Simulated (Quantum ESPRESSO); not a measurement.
# 1T-CdCl2, 1 layer: a series in biaxial strain, part 3 of 6

Aim: how the results for 1T-CdCl2, 1 layer change with biaxial strain.

Quantum ESPRESSO 7.5; plane-wave DFT, PBE, GBRV ultrasoft pseudopotentials.

So far. Step 2 (Relaxing cell and ions of the reference):  The last row is no step: it is a fresh SCF in the final cell with a new plane-wave basis, +1 meV from the row before. Step 3 (Relaxing the ions, -4 %): The relaxation lowers the energy by 14 meV an atom.

## 5. Electrostatic potential, -4 %

plot_num = 11 writes the bare and Hartree potential, from which vacuum levels or, in a crystal, the mean potential are read.

Input file m0.pot.in:

```
&inputpp
  prefix = 'm0.scf'
  outdir = './out'
  filplot = 'm0.pot.dat'
  plot_num = 11
/
```

The run is started by

```console
$ OMP_NUM_THREADS=1 mpirun -n 4 pp.x -in m0.pot.in > m0.pot.out
```

Output:

```text
[banner, memory and clock lines left out]
Program POST-PROC v.7.5 starts

          URL

     ./out/m0.scf.save/

     IMPORTANT: XC functional enforced from input :
     Exchange-correlation= PBE
                           (   1   4   3   4   0   0   0)
     Any further DFT definition will be discarded
     Please, verify this is what you really want

     Check: negative core charge=   -0.000001

     negative rho (up, down):  5.252E-02 0.000E+00

     Calling punch_plot, plot_num =  11
     Writing data to file  m0.pot.dat
     Message from routine chdens:
     namelist plot not found or invalid, exiting
```

Run time: 0.97 s. Hardware: 4 MPI ranks of Arm Neoverse V1, shared host; peak memory 0.09 GiB; 3.6 s of CPU time.

Read from the output:

* slope of the potential above: 1.32e-4 eV/Å
* upper vacuum line continued to the top atoms, over the valence top: 7.866 eV
* slope of the potential below: -8.85e-5 eV/Å
* lower vacuum line continued to the bottom atoms, over the valence top: 7.866 eV
* vacuum level at the upper face over the valence top of the mesh: 7.867 eV
* vacuum level at the lower face over the valence top of the mesh: 7.867 eV

Electrostatic potential energy of an electron; zero at the highest filled level of the SCF mesh. Table of potential energy, planar mean by z:

z (Å), potential energy, planar mean (eV) and a bar from the least value:
```
        0       7.87 ##############################
        1       7.87 ##############################
        2       7.87 ##############################
        3       7.87 ##############################
        4       7.86 ##############################
        5       7.80 ##############################
        6       5.81 ##########################
        7      -7.50 
        8      -3.65 ########
        9      -1.99 ###########
       10      -7.44 
       11       6.87 ############################
       12       7.83 ##############################
       13       7.87 ##############################
       14       7.87 ##############################
       15       7.87 ##############################
       16       7.87 ##############################
```

## 6. Bands along a path, -4 %

Bands along a path place the edges.

Input file m0.bands.in:

```
&control
  prefix = 'm0.bands'
  outdir = './out'
  pseudo_dir = './pseudo'
  calculation = 'bands'
/
&system
  ibrav = 0
  nat = 3
  ntyp = 2
  ecutwfc = 40
  ecutrho = 200
  occupations = 'smearing'
  smearing = 'fd'
  degauss = 0.002
  nbnd = 19
/
&electrons
  conv_thr = 1e-07
  mixing_beta = 0.4
  electron_maxstep = 120
  mixing_mode = 'plain'
/
ATOMIC_SPECIES
  Cl  35.4500  cl_pbe_v1.4.uspp.F.UPF
  Cd  112.4140  cd_pbe_v1.uspp.F.UPF
CELL_PARAMETERS angstrom
  3.73920436800000 0.00000000000000 0.00000000000000
  -1.86960218400000 3.23824597248000 0.00000000000000
  0.00000000000000 0.00000000000000 16.78885438200000
ATOMIC_POSITIONS crystal
  Cl  0.666666666700 0.333333333300 0.408999756600
  Cd  0.000000000000 0.000000000000 0.500000000000
  Cl  0.333333333300 0.666666666700 0.591000243400
K_POINTS crystal_b
4
  0.0000000000 0.0000000000 0.0000000000 12
  0.5000000000 0.0000000000 0.0000000000 12
  0.3333333333 0.3333333333 0.0000000000 12
  0.0000000000 0.0000000000 0.0000000000 1
```

The run is started by

```console
$ cp -r out/m0.scf.save out/m0.bands.save
$ cp out/m0.scf.xml out/m0.bands.xml
$ OMP_NUM_THREADS=1 mpirun -n 4 pw.x -nk 4 -in m0.bands.in > m0.bands.out
```

Output:

```text
[banner, memory and clock lines left out]
Program PWSCF v.7.5 starts

          URL

     Atomic positions and unit cell read from directory:
     ./out/m0.bands.save/

     Message from routine setup:
     using ibrav=0 with symmetry is DISCOURAGED, use correct ibrav instead

     G-vector sticks info

     bravais-lattice index     =            0
     lattice parameter (alat)  =       7.0661  a.u.
     unit-cell volume          =    1371.8502 (a.u.)^3
     number of atoms/cell      =            3
     number of atomic types    =            2
     number of electrons       =        26.00
     number of Kohn-Sham states=           19
     kinetic-energy cutoff     =      40.0000  Ry
     charge density cutoff     =     200.0000  Ry
     Exchange-correlation= SLA  PW   PBE  PBE
                           (   1   4   3   4   0   0   0)

     celldm(1)=   7.066072  celldm(2)=   0.000000  celldm(3)=   0.000000
     celldm(4)=   0.000000  celldm(5)=   0.000000  celldm(6)=   0.000000

     crystal axes: (cart. coord. in units of alat)
               a(1) = (   1.000000   0.000000   0.000000 )
               a(2) = (  -0.500000   0.866025   0.000000 )
               a(3) = (   0.000000   0.000000   4.489954 )

     reciprocal axes: (cart. coord. in units 2 pi/alat)
               b(1) = (  1.000000  0.577350 -0.000000 )
               b(2) = (  0.000000  1.154701  0.000000 )
               b(3) = (  0.000000 -0.000000  0.222719 )

     PseudoPot. # 1 for Cl read from file:
     ./pseudo/cl_pbe_v1.4.uspp.F.UPF
     Pseudo is Ultrasoft + core correction, Zval =  7.0
     Generated by new atomic code, or converted to UPF format
     Using radial grid of  909 points,  6 beta functions with:
                l(1) =   0
                l(2) =   0
                l(3) =   1
                l(4) =   1
                l(5) =   2
                l(6) =   2
     Q(r) pseudized with  8 coefficients,  rinner =    1.300   1.300   1.300
                                                       1.300   1.300

     PseudoPot. # 2 for Cd read from file:
     ./pseudo/cd_pbe_v1.uspp.F.UPF
     Pseudo is Ultrasoft + core correction, Zval = 12.0
     Generated by new atomic code, or converted to UPF format
     Using radial grid of  889 points,  6 beta functions with:
                l(1) =   0
                l(2) =   0
                l(3) =   1
                l(4) =   1
                l(5) =   2
                l(6) =   2
     Q(r) pseudized with  6 coefficients,  rinner =    1.000   1.000   1.000
                                                       1.000   1.000

     atomic species   valence    mass     pseudopotential
     Cl                7.00    35.45000     Cl( 1.00)
     Cd               12.00   112.41400     Cd( 1.00)

     12 Sym. Ops., with inversion, found

   Cartesian axes

     site n.     atom                  positions (alat units)
         1        Cl     tau(   1) = (   0.5000000   0.2886751   1.8363900  )
         2        Cd     tau(   2) = (   0.0000000   0.0000000   2.2449768  )
         3        Cl     tau(   3) = (  -0.0000000   0.5773503   2.6535637  )

     number of k points=    37  Fermi-Dirac smearing, width (Ry)=  0.0020
                       cart. coord. in units 2pi/alat
        k(    1) = (   0.0000000   0.0000000   0.0000000), wk =   0.0540541
        k(    2) = (   0.0416667   0.0240563   0.0000000), wk =   0.0540541
        k(    3) = (   0.0833333   0.0481125   0.0000000), wk =   0.0540541
        k(    4) = (   0.1250000   0.0721688   0.0000000), wk =   0.0540541
        k(    5) = (   0.1666667   0.0962250   0.0000000), wk =   0.0540541
        k(    6) = (   0.2083333   0.1202813   0.0000000), wk =   0.0540541
        k(    7) = (   0.2500000   0.1443376   0.0000000), wk =   0.0540541
        k(    8) = (   0.2916667   0.1683938   0.0000000), wk =   0.0540541
        k(    9) = (   0.3333333   0.1924501   0.0000000), wk =   0.0540541
        k(   10) = (   0.3750000   0.2165064   0.0000000), wk =   0.0540541
        k(   11) = (   0.4166667   0.2405626   0.0000000), wk =   0.0540541
        k(   12) = (   0.4583333   0.2646189   0.0000000), wk =   0.0540541
        k(   13) = (   0.5000000   0.2886751   0.0000000), wk =   0.0540541
        k(   14) = (   0.4861111   0.3127314   0.0000000), wk =   0.0540541
        k(   15) = (   0.4722222   0.3367877   0.0000000), wk =   0.0540541
        k(   16) = (   0.4583333   0.3608439   0.0000000), wk =   0.0540541
        k(   17) = (   0.4444444   0.3849002   0.0000000), wk =   0.0540541
        k(   18) = (   0.4305556   0.4089564   0.0000000), wk =   0.0540541
        k(   19) = (   0.4166667   0.4330127   0.0000000), wk =   0.0540541
        k(   20) = (   0.4027778   0.4570690   0.0000000), wk =   0.0540541
        k(   21) = (   0.3888889   0.4811252   0.0000000), wk =   0.0540541
        k(   22) = (   0.3750000   0.5051815   0.0000000), wk =   0.0540541
        k(   23) = (   0.3611111   0.5292377   0.0000000), wk =   0.0540541
        k(   24) = (   0.3472222   0.5532940   0.0000000), wk =   0.0540541
        k(   25) = (   0.3333333   0.5773503   0.0000000), wk =   0.0540541
        k(   26) = (   0.3055556   0.5292377   0.0000000), wk =   0.0540541
        k(   27) = (   0.2777778   0.4811252   0.0000000), wk =   0.0540541
        k(   28) = (   0.2500000   0.4330127   0.0000000), wk =   0.0540541
        k(   29) = (   0.2222222   0.3849002   0.0000000), wk =   0.0540541
        k(   30) = (   0.1944444   0.3367877   0.0000000), wk =   0.0540541
        k(   31) = (   0.1666667   0.2886751   0.0000000), wk =   0.0540541
        k(   32) = (   0.1388889   0.2405626   0.0000000), wk =   0.0540541
        k(   33) = (   0.1111111   0.1924501   0.0000000), wk =   0.0540541
        k(   34) = (   0.0833333   0.1443376   0.0000000), wk =   0.0540541
        k(   35) = (   0.0555556   0.0962250   0.0000000), wk =   0.0540541
        k(   36) = (   0.0277778   0.0481125   0.0000000), wk =   0.0540541
        k(   37) = (   0.0000000   0.0000000   0.0000000), wk =   0.0540541

     Dense  grid:    65459 G-vectors     FFT dimensions: (  32,  32, 144)

     Smooth grid:    46969 G-vectors     FFT dimensions: (  30,  30, 128)

     Check: negative core charge=   -0.000001

     The potential is recalculated from file :
     ./out/m0.bands.save/charge-density

     negative rho (up, down):  5.252E-02 0.000E+00
     Starting wfcs are   17 randomized atomic wfcs +    2 random wfcs

     Band Structure Calculation
     Davidson diagonalization with overlap

     ethr =  3.85E-10,  avg # of iterations = 59.2

     End of band structure calculation

          k = 0.0000 0.0000 0.0000 (  5841 PWs)   bands (ev):

[...]
3.9704   4.6885   5.4241

          k = 0.1667 0.0962 0.0000 (  5838 PWs)   bands (ev):

   -17.4472 -17.0640 -10.3204 -10.3112 -10.1464  -9.9941  -9.9693  -6.8621
    -5.0333  -4.7487  -4.6024  -4.4261  -3.9282   0.6758   3.2693   3.7548
     4.1273   4.5899   5.4137

          k = 0.2083 0.1203 0.0000 (  5850 PWs)   bands (ev):

   -17.3869 -17.0510 -10.3000 -10.2907 -10.1035 -10.0071  -9.9633  -6.8929
    -5.2852  -4.8399  -4.6978  -4.5015  -3.9494   0.8728   3.3944   3.9528
     4.3265   4.6017   5.4877

          k = 0.2500 0.1443 0.0000 (  5854 PWs)   bands (ev):

   -17.3204 -17.0371 -10.2807 -10.2742 -10.0547 -10.0192  -9.9500  -6.9338
    -5.5505  -5.0090  -4.8025  -4.4631  -3.9683   1.0082   3.3299   4.2335
     4.5443   4.7917   5.6175

          k = 0.2917 0.1684 0.0000 (  5846 PWs)   bands (ev):

   -17.2520 -17.0234 -10.2663 -10.2640 -10.0337  -9.9962  -9.9289  -6.9822
    -5.8193  -5.1570  -4.9090  -4.3982  -3.9842   1.0604   3.2151   4.5354
     4.7524   5.0862   5.7863

          k = 0.3333 0.1925 0.0000 (  5844 PWs)   bands (ev):

   -17.1862 -17.0110 -10.2603 -10.2598 -10.0392  -9.9398  -9.9024  -7.0320
    -6.0768  -5.2617  -5.0092  -4.3329  -3.9971   1.0370   3.1148   4.8575
     4.9252   5.4075   5.8569

          k = 0.3750 0.2165 0.0000 (  5852 PWs)   bands (ev):

   -17.1278 -17.0011 -10.2627 -10.2599 -10.0407  -9.8842  -9.8748  -7.0760
    -6.3054  -5.3271  -5.0959  -4.2767  -4.0071   0.9692   3.0382   5.0382
     5.1873   5.7224   5.7792

          k = 0.4167 0.2406 0.0000 (  5872 PWs)   bands (ev):

   -17.0810 -16.9945 -10.2701 -10.2618 -10.0393  -9.8510  -9.8362  -7.1081
    -6.4875  -5.3636  -5.1629  -4.2342  -4.0143   0.8935   2.9825   5.1026
     5.3697   5.8261   5.9521

          k = 0.4583 0.2646 0.0000 (  5862 PWs)   bands (ev):

   -17.0497 -16.9917 -10.2772 -10.2636 -10.0373  -9.8349  -9.8032  -7.1260
    -6.6064  -5.3809  -5.2051  -4.2082  -4.0186   0.8376   2.9475   5.1459
     5.3281   5.9151   6.1968

          k = 0.5000 0.2887 0.0000 (  5888 PWs)   bands (ev):

   -17.0383 -16.9915 -10.2802 -10.2644 -10.0365  -9.8293  -9.7914  -7.1313
    -6.6481  -5.3859  -5.2195  -4.1994  -4.0200   0.8172   2.9355   5.1699
     5.2888   5.9021   6.5637

          k = 0.4861 0.3127 0.0000 (  5872 PWs)   bands (ev):

   -17.0373 -16.9912 -10.2776 -10.2632 -10.0361  -9.8311  -9.7930  -7.1303
    -6.6419  -5.3856  -5.2329  -4.1988  -4.0318   0.8285   2.9549   5.1811
     5.2896   5.8761   6.5665

          k = 0.4722 0.3368 0.0000 (  5860 PWs)   bands (ev):

   -17.0344 -16.9905 -10.2700 -10.2594 -10.0351  -9.8364  -9.7978  -7.1271
    -6.6235  -5.3850  -5.2718  -4.1973  -4.0659   0.8612   3.0114   5.2148
     5.2840   5.8173   6.5745

          k = 0.4583 0.3608 0.0000 (  5868 PWs)   bands (ev):

   -17.0298 -16.9894 -10.2576 -10.2532 -10.0334  -9.8451  -9.8057  -7.1218
    -6.5931  -5.3859  -5.3325  -4.1964  -4.1181   0.9120   3.1010   5.2476
     5.2709   5.7722   6.5864

          k = 0.4444 0.3849 0.0000 (  5860 PWs)   bands (ev):

   -17.0237 -16.9879 -10.2447 -10.2410 -10.0312  -9.8566  -9.8164  -7.1147
    -6.5513  -5.4099  -5.3909  -4.1974  -4.1822   0.9759   3.2172   5.1579
     5.3493   5.7829   6.6007

          k = 0.4306 0.4090 0.0000 (  5857 PWs)   bands (ev):

   -17.0164 -16.9861 -10.2338 -10.2210 -10.0286  -9.8706  -9.8297  -7.1060
    -6.4990  -5.4983  -5.4039  -4.2499  -4.2016   1.0469   3.3523   5.0249
     5.4488   5.8518   6.6156

          k = 0.4167 0.4330 0.0000 (  5869 PWs)   bands (ev):

   -17.0083 -16.9840 -10.2209 -10.1986 -10.0256  -9.8864  -9.8450  -7.0960
    -6.4369  -5.5918  -5.4292  -4.3124  -4.2099   1.1187   3.4976   4.8740
     5.5673   5.9604   6.6306

          k = 0.4028 0.4571 0.0000 (  5871 PWs)   bands (ev):

   -16.9999 -16.9819 -10.2063 -10.1753 -10.0222  -9.9034  -9.8617  -7.0853
    -6.3663  -5.6848  -5.4704  -4.3616  -4.2228   1.1854   3.6445   4.7229
     5.6998   6.0924   6.6473

          k = 0.3889 0.4811 0.0000 (  5891 PWs)   bands (ev):

   -16.9918 -16.9798 -10.1903 -10.1532 -10.0179  -9.9210  -9.8786  -7.0746
    -6.2884  -5.7723  -5.5286  -4.3924  -4.2402   1.2425   3.7855   4.5820
     5.8375   6.2329   6.6705

          k = 0.3750 0.5052 0.0000 (  5893 PWs)   bands (ev):

   -16.9845 -16.9778 -10.1737 -10.1351 -10.0119  -9.9382  -9.8947  -7.0649
    -6.2050  -5.8496  -5.6010  -4.4033  -4.2621   1.2868   3.9143   4.4568
     5.9661   6.3652   6.7079

          k = 0.3611 0.5292 0.0000 (  5903 PWs)   bands (ev):

   -16.9788 -16.9761 -10.1573 -10.1244 -10.0030  -9.9544  -9.9084  -7.0571
    -6.1190  -5.9129  -5.6808  -4.3968  -4.2879   1.3170   4.0263   4.3500
     6.0682   6.4695   6.7658

          k = 0.3472 0.5533 0.0000 (  5923 PWs)   bands (ev):

   -16.9751 -16.9748 -10.1422 -10.1230  -9.9912  -9.9687  -9.9182  -7.0521
    -6.0373  -5.9591  -5.7554  -4.3768  -4.3169   1.3336   4.1190   4.2621
     6.1304   6.5312   6.8350

          k = 0.3333 0.5774 0.0000 (  5931 PWs)   bands (ev):

   -16.9740 -16.9740 -10.1300 -10.1300  -9.9799  -9.9799  -9.9219  -7.0505
    -5.9863  -5.9863  -5.7936  -4.3480  -4.3480   1.3385   4.1915   4.1915
     6.1502   6.5507   6.8662

          k = 0.3056 0.5292 0.0000 (  5889 PWs)   bands (ev):

   -16.9822 -16.9744 -10.1588 -10.1186  -9.9909  -9.9733  -9.9079  -7.0558
    -6.0528  -5.9833  -5.6664  -4.4113  -4.2798   1.3253   4.0920   4.2816
     6.0854   6.4605   6.7328

          k = 0.2778 0.4811 0.0000 (  5879 PWs)   bands (ev):

   -17.0064 -16.9778 -10.1924 -10.1249  -9.9911  -9.9821  -9.8867  -7.0644
    -6.1222  -5.9159  -5.4705  -4.4640  -4.2181   1.3012   4.0260   4.3207
     5.9416   6.1642   6.5272

          k = 0.2500 0.4330 0.0000 (  5867 PWs)   bands (ev):

   -17.0480 -16.9847 -10.2206 -10.1408  -9.9966  -9.9925  -9.8777  -7.0641
    -6.1138  -5.8084  -5.2764  -4.4894  -4.1793   1.2820   3.9703   4.3374
     5.7690   5.7757   6.2670

          k = 0.2222 0.3849 0.0000 (  5861 PWs)   bands (ev):

   -17.1059 -16.9950 -10.2404 -10.1621 -10.0146  -9.9996  -9.8849  -7.0472
    -6.0157  -5.6845  -5.0983  -4.4720  -4.1710   1.2678   3.9113   4.3425
     5.3782   5.5650   5.9998

          k = 0.1944 0.3368 0.0000 (  5857 PWs)   bands (ev):

   -17.1766 -17.0082 -10.2545 -10.1899 -10.0349 -10.0075  -9.9064  -7.0128
    -5.8319  -5.5563  -4.9457  -4.4063  -4.1918   1.2414   3.8533   4.3102
     5.0315   5.2576   5.7878

          k = 0.1667 0.2887 0.0000 (  5845 PWs)   bands (ev):

   -17.2551 -17.0236 -10.2674 -10.2244 -10.0583 -10.0103  -9.9347  -6.9669
    -5.5768  -5.4188  -4.8279  -4.3025  -4.2305   1.1720   3.8183   4.1826
     4.7442   4.8883   5.6861

          k = 0.1389 0.2406 0.0000 (  5855 PWs)   bands (ev):

   -17.3352 -17.0400 -10.2834 -10.2621 -10.0888 -10.0061  -9.9583  -6.9192
    -5.2729  -5.2581  -4.7553  -4.2654  -4.1816   1.0316   3.8132   3.9210
     4.5347   4.5480   5.5865

          k = 0.1111 0.1925 0.0000 (  5827 PWs)   bands (ev):

   -17.4106 -17.0560 -10.3032 -10.2976 -10.1275  -9.9970  -9.9698  -6.8786
    -5.0659  -4.9534  -4.7359  -4.2678  -4.0657   0.8177   3.5518   3.7797
     4.2503   4.5134   5.4636

          k = 0.0833 0.1443 0.0000 (  5833 PWs)   bands (ev):

   -17.4758 -17.0704 -10.3271 -10.3251 -10.1676  -9.9859  -9.9717  -6.8495
    -4.8509  -4.7612  -4.6710  -4.2106  -3.9708   0.5607   3.1496   3.6821
     4.0379   4.6313   5.4184

          k = 0.0556 0.0962 0.0000 (  5819 PWs)   bands (ev):

   -17.5258 -17.0817 -10.3486 -10.3455 -10.2004  -9.9757  -9.9696  -6.8317
    -4.8003  -4.6409  -4.5013  -4.0752  -3.9064   0.3116   2.7902   3.5754
     3.8885   4.7470   5.5021

          k = 0.0278 0.0481 0.0000 (  5839 PWs)   bands (ev):

   -17.5573 -17.0889 -10.3615 -10.3603 -10.2213  -9.9686  -9.9671  -6.8226
    -4.8324  -4.4799  -4.4346  -3.9269  -3.8740   0.1285   2.5395   3.5013
     3.7989   4.7837   5.6702

          k = 0.0000 0.0000 0.0000 (  5841 PWs)   bands (ev):

   -17.5680 -17.0914 -10.3657 -10.3657 -10.2283  -9.9661  -9.9661  -6.8198
    -4.8443  -4.4178  -4.4178  -3.8658  -3.8658   0.0606   2.4490   3.4753
     3.7690   4.7873   5.7557

     XML data file, pseudopotentials, collected wavefunctions

                                        0.00s GPU  (     631 calls)
```

Run time: 20 s. Hardware: 4 MPI ranks; peak memory 0.32 GiB.

This step gave:

| Property | Result |
| --- | --- |
| conduction bottom, on the run's zero | 0.06062 eV |

Band numbers count within the set of bands kept for display. The electronic bands at the labelled points (eV, zero at the highest filled level of the SCF mesh; v1 is the highest filled band, c1 the lowest empty one):

| point | v4 | v3 | v2 | v1 | c1 | c2 |
| --- | --- | --- | --- | --- | --- | --- |
| Γ | -0.55 | -0.55 | 0.00 | 0.00 | 3.93 | 6.31 |
| halfway | -1.14 | -0.94 | -0.60 | -0.10 | 4.87 | 7.20 |
| M | -1.52 | -1.35 | -0.33 | -0.15 | 4.68 | 6.80 |
| halfway | -1.73 | -1.56 | -0.45 | -0.34 | 4.98 | 7.36 |
| K | -2.12 | -1.93 | -0.48 | -0.48 | 5.20 | 8.06 |
| halfway | -1.55 | -0.96 | -0.44 | -0.36 | 5.04 | 7.68 |
| Γ | -0.55 | -0.55 | 0.00 | 0.00 | 3.93 | 6.31 |

Along this path the valence top lies at Γ and the conduction bottom at Γ.

[end of part 3 of 6]

[Logs are printed without paths, hosts, clocks, repeated set-up lines and the standing remarks that a program may print on its own settings, such as how far it seeks lower states.]

[Hosts, paths, dates, database ids (printed as entryN), source tags and the programs' standing remarks are cut or masked in the printed files.]

[Maps of the electrostatic potential energy from the unnamed code leave out the sawtooth potential of an applied field or a dipole correction, so their vacuum need not be flat; planar profiles and work functions include it.]
